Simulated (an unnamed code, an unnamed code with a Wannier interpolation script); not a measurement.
Planning a run of the unnamed code on MoSeS (2H monolayer (Janus)). The input:

```yaml
crystal:
  lattice:
    - [3.2515649827, 0.0, 0.0]
    - [-1.6257824914, 2.8159378771, 0.0]
    - [0.0, 0.0, 29.7]
  atoms:
    - { symbol: Mo, position: [0.3333333333, 0.6666666667, 0.5029606091] }
    - { symbol: S, position: [0.6666666667, 0.3333333333, 0.5543893641] }
    - { symbol: Se, position: [0.6666666667, 0.3333333333, 0.4456106359] }
  periodic: [true, true, false]
kpoints:
  mp_grid: { grid: [12, 12, 1] }
hamiltonian:
  xc: pbe
scf:
  occupations: { method: fixed }
gw:
  n_empty_bands: 205
  ecut_chi: 48
  qp_bands: [v7, c4]
  screening: { model: godby_needs }
```

```sh
dft run input.yaml --threads 12 --pin off --max-ram 27648MiB --backend cpu --events-out ev --progress --plain --runs-dir out
```

**Question.** How long will it take on 12 threads of Arm Neoverse V2, shared host, and how much memory?

It took 5.6 min; on shared hardware allow 2.8 min to 11 min. Peak host memory was 4.0 GiB. The sizes that set the cost: 5427 plane waves a state, 19 irreducible k points, 223 bands summed, 195 plane waves in the screening and 9 SCF cycles.

The screening grows as filled bands × empty bands × pairs of k points, times the square of the screening basis for the matrix.

[Paths, hosts, dates, memory and timing lines, banners, echoed tables and standing remarks are left out of the program output.]

[Logs are printed without paths, hosts, clocks, repeated set-up lines and the standing remarks that a program may print on its own settings, such as how far it seeks lower states.]

[Runs of the session that timed out or met a known fault of the program may be left out.]

[Hosts, paths, dates, database ids (printed as entryN), source tags and the programs' standing remarks are cut or masked in the printed files.]
